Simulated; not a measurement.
# WS2/WSe2 (heterobilayer): the gap up the ladder of methods

Which level of theory is worth its cost for the gap of WS2/WSe2 (heterobilayer)?

Calculated with an electronic-structure code; density functionals, hybrids and G0W0, plane waves, PAW.

### Step 1. Starting point

The cell holds 6 atoms: 2 W, 2 S and 2 Se. Its edges and angles: a = 3.217 Å, b = 3.217 Å, c = 42.200 Å, α = 90.0°, β = 90.0°, γ = 120.0°. Regions: layer 1 (WS2), 3 atoms (1 W and 2 S); layer 2 (WSe2), 3 atoms (1 W and 2 Se). Vacuum lies along c.

The structure was relaxed with PBE-D3(BJ). At the settings of the band run the largest force is still 0.13 eV/Å. The runs that relaxed it are not among those shown. Spin-orbit coupling is left out unless a step names it. The default PAW set here is soft_2. Its files were made with PBE. The Coulomb interaction is cut off across the vacuum.

### Step 2. PBE on the 9×9×1 mesh

Levels along a band path, at the cheap level, show where the edges lie and whether the meshes to come will hold them.

This step: DFT, PBE, plane waves, PAW.

input.yaml reads:

```yaml
crystal:
  lattice:
    - [3.2169147064, 0.0, 0.0]
    - [-1.6084573532, 2.7859298575, 0.0]
    - [0.0, 0.0, 42.2]
  atoms:
    - { symbol: W, position: [0.3333333333, 0.6666666667, 0.4241976863] }
    - { symbol: S, position: [0.6666666667, 0.3333333333, 0.4610237451] }
    - { symbol: S, position: [0.6666666667, 0.3333333333, 0.3873417235] }
    - { symbol: W, position: [0.6666666667, 0.3333333333, 0.5721340865] }
    - { symbol: Se, position: [0.3333333333, 0.6666666667, 0.6126582765] }
    - { symbol: Se, position: [0.3333333333, 0.6666666667, 0.5316312001] }
  periodic: [true, true, false]
kpoints:
  mp_grid: { grid: [9, 9, 1] }
  band_path:
    path:
      - [0, 0, 0]
      - [0.5, 0, 0]
      - [0.3333333333333, 0.3333333333333, 0]
      - [0, 0, 0]
    npoints: 10
hamiltonian:
  xc: pbe
scf:
  occupations: { method: fermi_dirac, width: 0.02 }
  n_extra_bands: 6
output:
  eigenvalues: true
  forces: true
  stress: true
  write_density: true
  write_potential: true
  elf: true
  volumetric_format: npy
```

On the command line:

```console
dft run input.yaml --threads 3 --pin off --max-ram 92160MiB --backend cuda --events-out ev --progress --plain --runs-dir out --devices 1 --max-vram 13GiB  # rebuilt from the run's record
```

Numbers of over 12 decimals in the logs are rounded to 6 here.

What it wrote:

```text
scf.n_extra_bands = 6 over 36 filled bands (N_el = 72.0): the run solves 42 bands
GPUs: using 1 of 1 available (devices: 1).
Engine: dft, x86_64-unknown-linux-gnu
Pseudopotentials: kind: paw
Pseudopotential: W, paw, valence charge 14, recommended cutoff 420 eV (normal), W.paw
Pseudopotential: S, paw, valence charge 6, recommended cutoff 420 eV (normal), S.paw
Pseudopotential: Se, paw, valence charge 16, recommended cutoff 420 eV (normal), Se.paw
Functional definition: PBE
  parameter kappa = 0.804
  parameter beta = 0.066725
  exchange = pbe_x(kappa = kappa, mu = beta*pi^2/3)
  correlation = pbe_c(beta = beta)
device memory: the entry about to start is reckoned to put 6.1 GiB on a device that reports 43.3 GiB free (of which the cap on the GPU budget leaves the run 13.0 GiB)
GPU FFT provider: cuFFT
GPU libraries: cuBLAS 13.8.2, cuFFT 12.4.0, cuSOLVER 12.3.4
Crystal: 6 atoms, lattice volume = 378.201 Å³
Basis set: ecut = 420 eV, 7521 PW (Γ), exchange–correlation on 48×48×576 points (8 copies of the dense FFT grid, shifted against one another)
Bands: 42, of which v1, the nominal top of the filled ones, is band 36 counted from 1 (35 counted from 0)
Symmetry: 6 space group operations
Space group: P3m1 (ITA 156), of the structure as read, at distance tolerance 7.2e-5 Å
k-points: 12 of 81 (time reversal used)
Non-local potential: W, projectors of the file, l = 0: 3, l = 1: 2, l = 2: 2, l = 3: 1
Non-local potential: S, projectors of the file, l = 0: 2, l = 1: 2, l = 2: 2
Non-local potential: Se, projectors of the file, l = 0: 2, l = 1: 2, l = 2: 3, l = 3: 1
PAW form: soft (Blöchl's): semilocal exchange-correlation on the pseudo side does not see the compensation charge
PAW one-centre angular grid: W, 590 points (default); XC on 64 Gauss nodes
PAW one-centre angular grid: S, 110 points (default); XC on 64 Gauss nodes
PAW one-centre angular grid: Se, 590 points (default); XC on 64 Gauss nodes
Initial density: superposition of atomic densities (neutral atoms: chi_scale 0, normalization atom), corrected by the library's trained network
Initial wavefunctions: pseudopotential atomic-orbital guess
GPU buffer pool allocated for 165888 grid points (all kernels)
GPU transforms: local potential and band sums: pruned to the plane-wave sphere, on 24×24×288
Functional: x = pbe(κ = 0.804, μ = 0.219515), c = pbe(β = 0.066725)
SCF iter   1: F=—  HF=-33515.923718 eV  |F-HF|=—  |Δ(HF+E_count)|=         —  Δρ=2.84e-3  dr2=7.33e-2  ethr=1.77e-3  ⟨swp⟩=13.3  Hψ=3049  notcnv=0
preconditioner: auto → Resta (q_TF=auto, 2.069 Å⁻¹)  ε∞=3.0  [insulator: Δε(μ)=1.105 eV  Ē_g=8.171 eV  σ=0.020 eV  W_gap=1.00  n_scr=26 (ndim 8)  ℏωp=11.5 eV  f_vac=0.691  D(μ)=0.00/eV (n_scr^D=0)  ε∞_Penn≈3.0  vacuum switching on, ρ_ref=4.8e-3 e/Å³]
SCF iter   2: F=—  HF=-33515.935797 eV  |F-HF|=—  |Δ(HF+E_count)|=   1.21e-2  Δρ=2.03e-3  dr2=9.44e-2  ethr=1.02e-4  ⟨swp⟩=4.2  Hψ=1211  notcnv=0  defer=16
SCF iter   3: F=—  HF=-33515.930512 eV  |F-HF|=—  |Δ(HF+E_count)|=   5.29e-3  Δρ=1.11e-3  dr2=5.17e-3  ethr=1.02e-4  ⟨swp⟩=3.3  Hψ=784  notcnv=0  defer=16
SCF iter   4: F=—  HF=-33515.933024 eV  |F-HF|=—  |Δ(HF+E_count)|=   2.51e-3  Δρ=5.01e-4  dr2=2.95e-3  ethr=7.18e-6  ⟨swp⟩=3.5  Hψ=991  notcnv=0  defer=16
SCF iter   5: F=—  HF=-33515.932839 eV  |F-HF|=—  |Δ(HF+E_count)|=   1.85e-4  Δρ=1.24e-4  dr2=7.38e-5  ethr=4.09e-6  ⟨swp⟩=2.7  Hψ=761  notcnv=0  defer=16
SCF iter   6: F=—  HF=-33515.933251 eV  |F-HF|=—  |Δ(HF+E_count)|=   4.12e-4  Δρ=6.90e-5  dr2=4.88e-5  ethr=1.03e-7  ⟨swp⟩=3.8  Hψ=1154  notcnv=0  defer=16
SCF iter   7: F=—  HF=-33515.933250 eV  |F-HF|=—  |Δ(HF+E_count)|=   4.37e-7  Δρ=2.65e-5  dr2=8.92e-6  ethr=6.77e-8  ⟨swp⟩=2.6  Hψ=692  notcnv=0  defer=16
SCF iter   8: F=—  HF=-33515.933251 eV  |F-HF|=—  |Δ(HF+E_count)|=   4.95e-7  Δρ=9.87e-6  dr2=7.45e-7  ethr=1.24e-8  ⟨swp⟩=3.2  Hψ=898  notcnv=0  defer=16
SCF iter   9: F=—  HF=-33515.933251 eV  |F-HF|=—  |Δ(HF+E_count)|=   1.85e-7  Δρ=7.16e-6  dr2=5.10e-7  ethr=1.03e-9  ⟨swp⟩=3.2  Hψ=1073  notcnv=0  defer=16
SCF iter  10: F=-33515.933251 eV  HF=-33515.933251 eV  |F-HF|=2.43e-8  |Δ(HF+E_count)|=   4.97e-8  Δρ=2.26e-6  dr2=3.27e-8  ethr=1.39e-10  ⟨swp⟩=25.8  Hψ=6658  notcnv=0
SCF 1 converged in 10 iterations: F = -33515.933251 eV  dr2 = 3.27e-8
  Residual-converged pass: ⟨swp⟩=1.2  Hψ=554  notcnv=0  max |occ|·‖R‖ = 7.0e-9 eV (tolerance 1.0e-8 eV)  dr2=3.27e-8  dr2_onsite=4.65e-9  max |Δocc| = 4.9e-20
[...]
device memory: the entry about to start is reckoned to put 4.1 GiB on a device that reports 43.2 GiB free (of which the cap on the GPU budget leaves the run 13.0 GiB)
NSCF: frozen V_eff on 31 k-points
WARN: The input density's exchange-correlation potential varies sharply where the density is thin. Do not read a vacuum level from v_tot or v_xc, or from such a field of the output density. On a cell that repeats whose density bears no net charge and no dipole along the vacuum's axis use v_es (v_loc + v_h of the components); under efield.dipole_correction with no amplitude use v_es + v_field, which holds any external [...]
SCF converged after 10 iterations
Free energy (F): -33515.933251 eV
Harris-Foulkes:  -33515.933251 eV  (|F-HF|=2.43e-8)
Internal energy: -33515.933251 eV  (E = F + TS)
E sigma→0 (E₀):  -33515.933251 eV
Fermi energy:    -4.550865 eV
--- Per-component energies (eV) ---
  E_band       = -2278.059817
  E_kinetic    = 1356.163875
  E_local      = -361395.414718  (includes V_loc(G=0)·N_el)
  E_nonlocal   = -1132.679091
  E_hartree    = 179784.391880
  E_xc         = -938.857145
  E_vxc        = -852.034529  (∫ρ·V_xc dr)
  E_paw        = -22148.548645  (= ΣΔE_a)
  E_vpaw       = 177.184728  (= ΣTr[D̂ρ^β])
  E_aug_tail   = -0.001320  (compensation charges beyond the density's cutoff)
  E_ewald      = 170959.011913
  E_smearing   = -0.000000  (= −TS)
  E_closure    = 0.000000  (closes the sum)
  Σ components = -33515.933251   (vs F -33515.933251, Δ=0.00e0)
--- Forces (eV/Å), atoms counted from 1 ---
  atom   1  W      0.00000000     0.00000000    -0.09014559
  atom   2  S      0.00000000    -0.00000000    -0.02301804
  atom   3  S      0.00000000    -0.00000000    -0.11315762
  atom   4  W     -0.00000000    -0.00000000     0.07466437
  atom   5  Se     0.00000000     0.00000000     0.13213855
  atom   6  Se     0.00000000     0.00000000     0.01950714
  max |Σ_I F_I| component: 1.12e-5 eV/Å
--- 2D stress c σ (N/m, compression-positive) ---
        4.308773       0.000000       0.000000
        0.000000       4.308773       0.000000
        0.000000       0.000000       0.000000
  P = ½ c Tr σ = 4.3088 N/m
--- Band table (eV; the first three rows and the last of 12) ---
  k-point 0: bands = [... 32 lower, -5.9989, -5.9989, -5.8503, -5.1056, -2.9258, -2.9258, -2.7350, -2.7350, ... 2 higher]
  k-point 1: bands = [... 32 lower, -6.3264, -6.1224, -5.8719, -5.3746, -3.0622, -2.9999, -2.9062, -2.5732, ... 2 higher]
  k-point 2: bands = [... 32 lower, -6.6339, -6.4867, -6.3235, -5.9886, -3.4401, -3.1912, -3.0315, -2.6943, ... 2 higher]
  k-point 11: bands = [... 32 lower, -7.9149, -7.5719, -5.7547, -5.0403, -4.0618, -3.0614, -2.7253, -2.0423, ... 2 higher]
```

Run time: 9.9 s. Hardware: 1 × NVIDIA H100 80GB HBM3 (shared by 6 runs) with 3 threads of AMD EPYC 7R13 (Zen 3), shared host; peak memory 1.1 GiB.

This step gave:

```
filled bands                    : 36
gap                             : 0.9785 eV
valence top at                  : K
conduction bottom at            : K
least direct gap                : 0.9785 eV
cell height                     : 42.2 Å
thickness between outer atoms   : 9.508 Å
ionisation potential (top face) : 4.992 eV
electron affinity (top face)    : 4.014 eV
```

The gap is direct, at (0.333, 0.333, 0.000).

### Step 3. PBE+SOC on the 9×9×1 mesh

Spin-orbit coupling can split or shift the edges; a non-collinear run measures by how much.

This step: DFT, PBE with spin-orbit coupling, plane waves, PAW.

Edit input.yaml of step 2 so:

```diff
@@ -16,8 +16,4 @@
   band_path:
-    path:
-      - [0, 0, 0]
-      - [0.5, 0, 0]
-      - [0.3333333333333, 0.3333333333333, 0]
-      - [0, 0, 0]
-    npoints: 10
+    path: [[0.0, 0.0, 0.0], [0.5, 0.0, 0.0], [0.3333333333, 0.3333333333, 0.0]]
+    npoints: 1
 hamiltonian:
@@ -26,3 +22,6 @@
   occupations: { method: fermi_dirac, width: 0.02 }
-  n_extra_bands: 6
+  n_extra_bands: 12
+magnetization:
+  noncollinear: true
+  spin_orbit: true
 output:
```

What it wrote:

```text
[...]
GPUs: using 1 of 1 available (devices: 1).
[...]
non-collinear run that drives no moment, with spin-orbit: no starting moment large enough to seed its density (crystal.atoms[].spin), no starting occupations that ask for one, no magnetisation constraint and no magnetic field, so the semilocal B_xc is pinned to zero
[...]
GPU FFT provider: cuFFT
GPU libraries: cuBLAS 13.8.2, cuFFT 12.4.0, cuSOLVER 12.3.4
Crystal: 6 atoms, lattice volume = 378.201 Å³
Basis set: ecut = 420 eV, 7521 PW (Γ), exchange–correlation on 48×48×576 points (8 copies of the dense FFT grid, shifted against one another)
Bands: 84, of which v1, the nominal top of the filled ones, is band 72 counted from 1 (71 counted from 0)
Symmetry: 6 space group operations + 6 with time reversal
[...]
k-points: 12 of 81 (time reversal used)
[...]
atom   2  S      0.00000000    -0.00000000    -0.02381198
  atom   3  S     -0.00000000     0.00000000    -0.11070869
  atom   4  W     -0.00000000    -0.00000000     0.07494882
  atom   5  Se     0.00000000     0.00000000     0.13987761
  atom   6  Se     0.00000000     0.00000000     0.01000788
  max |Σ_I F_I| component: 1.42e-5 eV/Å
--- 2D stress c σ (N/m, compression-positive) ---
        4.242791       0.000000       0.000000
        0.000000       4.242791       0.000000
        0.000000       0.000000       0.000000
  P = ½ c Tr σ = 4.2428 N/m
--- Band table (eV; the first three rows and the last of 12) ---
  k-point 0: bands = [... 68 lower, -5.7400, -5.7400, -5.0563, -5.0563, -2.9949, -2.9949, -2.9490, -2.9490, ... 8 higher]
  k-point 1: bands = [... 68 lower, -5.8308, -5.7824, -5.3535, -5.3052, -3.1981, -3.1558, -2.9569, -2.9255, ... 8 higher]
  k-point 2: bands = [... 68 lower, -6.2977, -6.2900, -5.9255, -5.9229, -3.5005, -3.4860, -3.1811, -3.1679, ... 8 higher]
  k-point 11: bands = [... 68 lower, -5.9581, -5.5309, -5.2320, -4.8211, -4.0863, -4.0620, -3.1813, -3.0691, ... 8 higher]
[key lines of the parts left out:]
SCF converged after 12 iterations
Magnetization: |M| = 0.0000 μB,  M = (+0.0000, +0.0000, +0.0000) μB
Free energy (F): -33565.468412 eV
Fermi energy:    -4.456281 eV
```

Run time: 13 s. Hardware: 1 × NVIDIA H100 80GB HBM3 (shared by 6 runs) with 3 threads; peak memory 1.4 GiB.

This step gave:

```
gap                             : 0.7348 eV
valence top at                  : K
conduction bottom at            : K
least direct gap                : 0.7348 eV
cell height                     : 42.2 Å
thickness between outer atoms   : 9.508 Å
ionisation potential (top face) : 4.770 eV
electron affinity (top face)    : 4.035 eV
```

The gap stands −0.24 eV against PBE.

### Step 4. HSE06 on the 9×9×1 mesh

The screened hybrid is the usual rung above semilocal functionals: a quarter of exact exchange, cut off beyond a few ångström.

This step: DFT, HSE06, plane waves, PAW.

Edit input.yaml of step 3 so:

```diff
@@ -19,16 +19,7 @@
 hamiltonian:
-  xc: pbe
+  xc: hse06
 scf:
-  occupations: { method: fermi_dirac, width: 0.02 }
-  n_extra_bands: 12
-magnetization:
-  noncollinear: true
-  spin_orbit: true
+  occupations: { method: fixed }
+  n_extra_bands: 6
 output:
   eigenvalues: true
-  forces: true
-  stress: true
-  write_density: true
-  write_potential: true
-  elf: true
-  volumetric_format: npy
```

What it wrote:

```text
[...]
GPUs: using 1 of 1 available (devices: 1).
[...]
davidson cushion auto → on  (no smearing: the cushion is to keep the highest requested band from converging to the state above it; pin scf.eigensolver.cushion to override)
[...]
GPU FFT provider: cuFFT
GPU libraries: cuBLAS 13.8.2, cuFFT 12.4.0, cuSOLVER 12.3.4
Crystal: 6 atoms, lattice volume = 378.201 Å³
Basis set: ecut = 420 eV, 7521 PW (Γ)
[...]
k-point 0: bands = [... 32 lower, -6.5007, -6.5007, -6.3132, -5.5037, -2.6328, -2.6328, -2.4748, -2.4748, ... 2 higher]
  k-point 1: bands = [... 32 lower, -6.8682, -6.6762, -6.3523, -5.8044, -2.8194, -2.7204, -2.6678, -2.2426, ... 2 higher]
  k-point 2: bands = [... 32 lower, -7.2721, -7.1108, -6.8642, -6.4899, -3.2536, -2.9814, -2.8080, -2.3900, ... 2 higher]
  k-point 11: bands = [... 32 lower, -8.7479, -8.3177, -6.1705, -5.4117, -4.0266, -2.9103, -2.4446, -1.6743, ... 2 higher]
  the weakly bound empty levels are not read free of the cell's end (exact_exchange)
[key lines of the parts left out:]
Free energy (F): -33521.942217 eV
Fermi energy:    -5.411706 eV
```

Elapsed: 51 s, on 1 × NVIDIA H100 80GB HBM3 (shared by 6 runs) with 3 threads; peak memory 2.1 GiB.

Numbers from this step:

```
gap                             : 1.385 eV
valence top at                  : K
conduction bottom at            : K
least direct gap                : 1.385 eV
ionisation potential (top face) : 5.382 eV
electron affinity (top face)    : 3.997 eV
```

The gap stands +0.41 eV against PBE.

[end of part 1 of 2]

[Paths, hosts, dates, memory and timing lines, banners, echoed tables and standing remarks are left out of the program output.]

[Logs are printed without paths, hosts, clocks, repeated set-up lines and the standing remarks that a program may print on its own settings, such as how far it seeks lower states.]

[Runs of the session that timed out or met a known fault of the program may be left out.]

[Cells called generated may have been cut or substituted from an entry of the Crystallography Open Database or the Materials Project.]

[Hosts, paths, dates, database ids (printed as entryN), source tags and the programs' standing remarks are cut or masked in the printed files.]
